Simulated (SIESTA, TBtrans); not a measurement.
# Green-function transport: 1,3-diethynylbenzene between adatoms on two Pt(111) faces, 3 x 3 cell, part 3 of 3

Aim: how much does the transmission of 1,3-diethynylbenzene between adatoms on two Pt(111) faces, 3 x 3 cell hang on the level of theory, and what does each level cost? The current runs along the third cell vector; the first and last atoms are layers of the leads.

SIESTA 5.4.2 and TBtrans 5.4.2; PBE, numerical atomic orbitals (DZP), PseudoDojo norm-conserving files converted to PSML; other levels are named step by step (the session's first sound run).

So far, conductance (G₀): step 4 (transmission at zero bias, case PBE, DZP) 0.0649. Also open channels of the lead: step 4 16.2.

### Step 5. The junction at zero bias, case basis SZP

This step: PBE, numerical atomic orbitals (SZP), PseudoDojo norm-conserving files converted to PSML; periodic run of the junction (SIESTA 5.4.2).

Changed here: basis SZP. A smaller basis is cheaper as a rule and a larger one more complete; the conductance shows what that is worth. The electrode was run again at this level first.

DEV.fdf

```
SystemLabel DEV
NumberOfAtoms 88
NumberOfSpecies 3
%block ChemicalSpeciesLabel
  1 78 Pt
  2 6 C
  3 1 H
%endblock ChemicalSpeciesLabel
LatticeConstant 1.0 Ang
%block LatticeVectors
  8.421642 0.000000 0.000000
  4.210821 7.293356 0.000000
  0.000000 0.000000 31.066744
%endblock LatticeVectors
AtomicCoordinatesFormat Ang
%block AtomicCoordinatesAndAtomicSpecies
  0.000000 0.000000 1.146040 1
  1.403607 2.431119 1.146040 1
  2.807214 4.862237 1.146040 1
  2.807214 0.000000 1.146040 1
  4.210821 2.431119 1.146040 1
  5.614428 4.862237 1.146040 1
  5.614428 0.000000 1.146040 1
  7.018035 2.431119 1.146040 1
  8.421642 4.862237 1.146040 1
  1.403607 0.810373 3.438121 1
  2.807214 3.241491 3.438121 1
  4.210821 5.672610 3.438121 1
  4.210821 0.810373 3.438121 1
  5.614428 3.241491 3.438121 1
  7.018035 5.672610 3.438121 1
  7.018035 0.810373 3.438121 1
  8.421642 3.241491 3.438121 1
  9.825249 5.672610 3.438121 1
  2.807214 1.620746 5.730201 1
  4.210821 4.051864 5.730201 1
  5.614428 6.482983 5.730201 1
  5.614428 1.620746 5.730201 1
  7.018035 4.051864 5.730201 1
  8.421642 6.482983 5.730201 1
  8.421642 1.620746 5.730201 1
  9.825249 4.051864 5.730201 1
  11.228856 6.482983 5.730201 1
  4.210821 2.431119 7.793074 1
  4.764255 2.750653 9.751438 2
  5.283787 3.050614 10.791669 2
  7.589100 4.381626 11.094675 3
  5.902410 3.407787 12.031454 2
  7.112434 4.106415 12.032637 2
  8.658619 4.999131 13.241291 3
  7.717323 4.455658 13.241291 2
  5.296852 3.058157 13.241292 2
  4.355031 2.514381 13.241292 3
  7.112434 4.106415 14.449946 2
  5.902411 3.407787 14.451129 2
  7.589101 4.381627 15.387908 3
  5.283788 3.050614 15.690914 2
  4.764255 2.750653 16.731145 2
  4.210821 2.431119 18.689509 1
  1.403607 0.810373 20.752381 1
  2.807214 3.241491 20.752381 1
  4.210821 5.672610 20.752381 1
  4.210821 0.810373 20.752381 1
  5.614428 3.241491 20.752381 1
  7.018035 5.672610 20.752381 1
  7.018035 0.810373 20.752381 1
  8.421642 3.241491 20.752381 1
  9.825249 5.672610 20.752381 1
  2.807214 1.620746 23.044462 1
  4.210821 4.051864 23.044462 1
  5.614428 6.482983 23.044462 1
  5.614428 1.620746 23.044462 1
  7.018035 4.051864 23.044462 1
  8.421642 6.482983 23.044462 1
  8.421642 1.620746 23.044462 1
  9.825249 4.051864 23.044462 1
  11.228856 6.482983 23.044462 1
  0.000000 0.000000 25.336543 1
  1.403607 2.431119 25.336543 1
  2.807214 4.862237 25.336543 1
  2.807214 0.000000 25.336543 1
  4.210821 2.431119 25.336543 1
  5.614428 4.862237 25.336543 1
  5.614428 0.000000 25.336543 1
  7.018035 2.431119 25.336543 1
  8.421642 4.862237 25.336543 1
  1.403607 0.810373 27.628623 1
  2.807214 3.241491 27.628623 1
  4.210821 5.672610 27.628623 1
  4.210821 0.810373 27.628623 1
  5.614428 3.241491 27.628623 1
  7.018035 5.672610 27.628623 1
  7.018035 0.810373 27.628623 1
  8.421642 3.241491 27.628623 1
  9.825249 5.672610 27.628623 1
  2.807214 1.620746 29.920704 1
  4.210821 4.051864 29.920704 1
  5.614428 6.482983 29.920704 1
  5.614428 1.620746 29.920704 1
  7.018035 4.051864 29.920704 1
  8.421642 6.482983 29.920704 1
  8.421642 1.620746 29.920704 1
  9.825249 4.051864 29.920704 1
  11.228856 6.482983 29.920704 1
%endblock AtomicCoordinatesAndAtomicSpecies
XC.Functional GGA
XC.Authors PBE
PAO.BasisSize SZP
PAO.EnergyShift 0.01 Ry
PAO.SplitNorm 0.15
Mesh.Cutoff 300 Ry
ElectronicTemperature 300 K
Spin non-polarized
MaxSCFIterations 200
SCF.MustConverge true
SCF.DM.Tolerance 0.0001
SCF.H.Tolerance 0.001 eV
SCF.Mixer.Method Pulay
SCF.Mixer.Weight 0.05
SCF.Mixer.History 10
WriteMullikenPop 1
%block kgrid.MonkhorstPack
  4 0 0 0.0
  0 4 0 0.0
  0 0 2 0.0
%endblock kgrid.MonkhorstPack
%block TS.Elecs
  Left
  Right
%endblock TS.Elecs
%block TS.Elec.Left
  HS ELEC.TSHS
  chemical-potential Left
  semi-inf-direction -A3
  electrode-position 1
  bulk false
  Eta 0.0001 eV
  Out-of-core true
  tbt.Out-of-core false
%endblock TS.Elec.Left
%block TS.Elec.Right
  HS ELEC.TSHS
  chemical-potential Right
  semi-inf-direction +A3
  electrode-position end -1
  bulk false
  Eta 0.0001 eV
  Out-of-core true
  tbt.Out-of-core false
%endblock TS.Elec.Right
%block TS.ChemPots
  Left
  Right
%endblock TS.ChemPots
%block TS.ChemPot.Left
  mu V/2
  contour.eq
    begin
      C-Left
      T-Left
    end
%endblock TS.ChemPot.Left
%block TS.Contour.C-Left
  part circle
  from -120.0 eV + V/2 to -10 kT + V/2
  points 40
  method g-legendre
%endblock TS.Contour.C-Left
%block TS.Contour.T-Left
  part tail
  from prev to inf
  points 10
  method g-fermi
%endblock TS.Contour.T-Left
%block TS.ChemPot.Right
  mu -V/2
  contour.eq
    begin
      C-Right
      T-Right
    end
%endblock TS.ChemPot.Right
%block TS.Contour.C-Right
  part circle
  from -120.0 eV - V/2 to -10 kT - V/2
  points 40
  method g-legendre
%endblock TS.Contour.C-Right
%block TS.Contour.T-Right
  part tail
  from prev to inf
  points 10
  method g-fermi
%endblock TS.Contour.T-Right
TS.Elecs.Neglect.Principal true
TS.Contours.Eq.Pole 2.5 eV
%block TS.Contours.nEq
  neq
%endblock TS.Contours.nEq
%block TS.Contour.nEq.neq
  part line
  from -|V|/2 - 5 kT to |V|/2 + 5 kT
  delta 0.02 eV
  method mid-rule
%endblock TS.Contour.nEq.neq
SaveElectrostaticPotential true
DM.UseSaveDM true
SolutionMethod diagon
TS.HS.Save true
```

On the command line:

```
> OMP_NUM_THREADS=1 mpirun -n 4 siesta DEV.fdf > szp.scf0.out
```

Output:

```text
[...]
initatomlists: Number of atoms, orbitals, and projectors:     88  1068  2468
siesta: k-grid: Number of k-points = 23
Attempting to read DM from file... Failed...
InitMesh: MESH = 80 x 80 x 324 = 2073600
[...]
iscf     Eharris(eV)        E_KS(eV)     FreeEng(eV)     dDmax    Ef(eV) dHmax(eV)
[...]
scf:   31  -264535.173270  -264535.173275  -264535.530446  0.000011 -3.788829  0.001320
   scf:   32  -264535.173257  -264535.173266  -264535.530447  0.000015 -3.788908  0.001109
   scf:   33  -264535.173231  -264535.173248  -264535.530450  0.000043 -3.788981  0.001185
   scf:   34  -264535.173240  -264535.173244  -264535.530450  0.000011 -3.789018  0.000899
[...]
SCF Convergence by DM+H criterion
max |DM_out - DM_in|         :     0.0000107068
max |H_out - H_in|      (eV) :     0.0008988146
SCF cycle converged after 34 iterations
siesta:         Total = -264535.173244
siesta:         Fermi =      -3.789018
dhscf: Vacuum level (max, mean) =    2.937817    2.487616 eV
Job completed
```

Run time: 22 min. Hardware: 4 MPI ranks of Arm Neoverse V1, shared host; peak memory 1.5 GiB.

Numbers from this step:

- free energy: -264535.5305 eV
- Fermi energy: -3.789 eV
- orbitals: 1068

The largest force on an atom between the electrode layers is 11 eV/Å, so this geometry lies far from its minimum at this level.

### Step 6. T(E) at 0 V, case basis SZP

This step: PBE, numerical atomic orbitals (SZP), PseudoDojo norm-conserving files converted to PSML; Hamiltonian of the periodic cell between leads' self-energies (TBtrans 5.4.2).

TBT.fdf

```
TS.Voltage 0 eV
TBT.HS DEV.TSHS
%block TBT.k
  4 0 0 0.0
  0 4 0 0.0
  0 0 1 0.0
%endblock TBT.k
%block TBT.Contour.line
  from -1.02 eV to 1.02 eV
  delta 0.04 eV
  method mid-rule
%endblock TBT.Contour.line
TBT.T.Bulk true
TBT.DOS.Gf true
TBT.T.Eig 3
TBT.Elecs.Eta 0.0001 eV
%include DEV.fdf
```

On the command line:

```
> OMP_NUM_THREADS=1 mpirun -n 4 tbtrans TBT.fdf > szp.tbt0.out
```

Output:

```text
[set-up: chosen lines alone; mixer, timer, moment and ruler lines and repeats of a warning are left out throughout]
                           *  WELCOME TO TBtrans  *
reinit: Reading from file TBT.fdf
reinit: System Label: DEV
tbt: Number of transport k-points = 10
tbt: Electronic temperature (reference)             =  300.0000 K
tbt: No applied bias
tbt:           >> Electrodes <<
tbt: >> Left
tbt:   Chemical shift                               =    0.000000 eV
tbt:   Electronic temperature                       =  300.000000 K
[...]
tbt:   Electronic temperature                       =  300.000000 K
tbt:   Electrode self-energy imaginary Eta          =  0.1000E-03 eV
ts:              >> TBtrans contour <<
 Left principal cell is perfect!
 Right principal cell is perfect!
Region (34): [A]-device
  [ 28 -- 61 ]
  [ 1 -- 27 ]
  [ 28 -- 31 ]
  [ 62 -- 88 ]
  [ 43 -- 61 ]
Region (3): [TRI] device region
tbt: [memory] sum of electrode and sparse: 33.104 MB
tbt: Estimated file size of DEV.TBT.nc: 2.101 MB
[...]
Currents (ensure entire Fermi function window):
Left -> Right, V [V] / I [A]:  0.00000     V /  0.00000     A
Left -> Right, V [V] / P [W]:  0.00000     V /  0.00000     W
```

Elapsed: 9.4 min, on 4 MPI ranks; peak memory 0.42 GiB.

This step gave:

```
transmission at the Fermi level : 0.02461
conductance                     : 0.02642 G₀
```

One spin. Transmission against energy, zero at the Fermi level:

```csv
energy (eV),transmission
-1.000,0.473
-0.920,0.385
-0.800,0.371
-0.720,0.174
-0.600,0.201
-0.520,0.199
-0.440,0.211
-0.320,0.163
-0.240,0.0756
-0.160,0.0377
-0.040,0.0249
0.000,0.0246
0.040,0.0329
0.160,0.0133
0.240,0.0110
0.320,0.00270
0.440,4.3e-4
0.520,2.8e-4
0.600,1.9e-4
0.720,1.1e-4
0.800,1.1e-4
0.920,5.3e-5
1.000,5.0e-5
```

The conductance is 0.0264 G0, 0.41 times that of the case PBE, DZP. The largest eigenchannels at the Fermi level pass 0.022 and 0.0030 (means over the transverse mesh).

### Step 7. The ladder of levels

This step: transmission of one junction over levels of basis, functional and code, with cost (SIESTA post-processed).

The levels are set side by side. They share one geometry, unless a row names other leads, so they differ by the settings that each row names.

Times from shared hosts. Ladder, by row:

```csv
level,program,"T at E_F, sum over listed spins",conductance (G0),r.m.s. of T(E) from the first row,"core-minutes, all zero-bias steps"
"PBE, DZP",TBtrans,0.06523,0.06491,0,349.1
basis SZP,TBtrans,0.02461,0.02642,0.07247,131.8
```

1e-10 stands for smaller values and for energies where a level's lead has no channel. The transmission by energy, zero at the Fermi level:

```csv
energy (eV),"PBE, DZP",basis SZP
-1.000,0.343,0.473
-0.920,0.392,0.385
-0.880,0.381,0.330
-0.800,0.479,0.371
-0.720,0.252,0.174
-0.640,0.303,0.199
-0.600,0.301,0.201
-0.520,0.300,0.199
-0.440,0.328,0.211
-0.360,0.360,0.205
-0.320,0.340,0.163
-0.240,0.204,0.0756
-0.160,0.0964,0.0377
-0.120,0.0754,0.0315
-0.040,0.0604,0.0249
0.000,0.0652,0.0246
0.040,0.0717,0.0329
0.120,0.0457,0.0166
0.160,0.0361,0.0133
0.240,0.0299,0.0110
0.320,0.00889,0.00270
0.360,0.00446,0.00162
0.440,0.00166,4.3e-4
0.520,7.7e-4,2.8e-4
0.600,4.6e-4,1.9e-4
0.640,3.7e-4,1.5e-4
0.720,3.4e-4,1.1e-4
0.800,1.4e-4,1.1e-4
0.880,1.1e-4,5.7e-5
0.920,1.0e-4,5.3e-5
1.000,8.8e-5,5.0e-5
```

### Step 8. Summary of results

- conductance, PBE, DZP: 0.0649 G₀
- conductance, basis SZP: 0.0264 G₀

What this shows: The conductance is 0.0649 G0 by PBE, DZP and spans 0.0264 (basis SZP) to 0.0649 G0 (PBE, DZP) over the 2 levels of the ladder counted here; side tests aren't counted. So the choice decides the result. Among rungs that give a conductance the cost spans 132 to 349 core-minutes on shared hosts, where costs within about 30 % count as alike and the number of cycles enters too; no other level comes within 10 % of the conductance by PBE, DZP. The geometry stands as built, unrelaxed; at zero bias the first case bears forces up to 8.6 eV/Å on atoms away from the electrode layers. Semilocal functionals misplace molecular levels, as a rule towards the Fermi level. The lower face lies in the electrode layer itself, so the junction's own Hamiltonian is kept there and the leads enter by their self-energies alone. In the case basis SZP T(E) doesn't run one way near the Fermi level; it lies from 0.023 to 0.033 within 0.08 eV. The transverse mesh and the energy step were not refined, so the conductance is not shown to be converged. Spin-orbit coupling is left out. Of the session's 7 records, 1 is not shown: repeated electrode runs and relaxations, cycles of the same form as earlier ones, some side tests of settings, or summaries that rest on unsound runs.

[Logs are printed without paths, hosts, clocks, repeated set-up lines and the standing remarks that a program may print on its own settings, such as how far it seeks lower states.]

[Hosts, paths, dates, database ids (printed as entryN), source tags and the programs' standing remarks are cut or masked in the printed files.]

[The hand estimate by Mott's formula is printed only where it lies within 25 % of the full integral.]
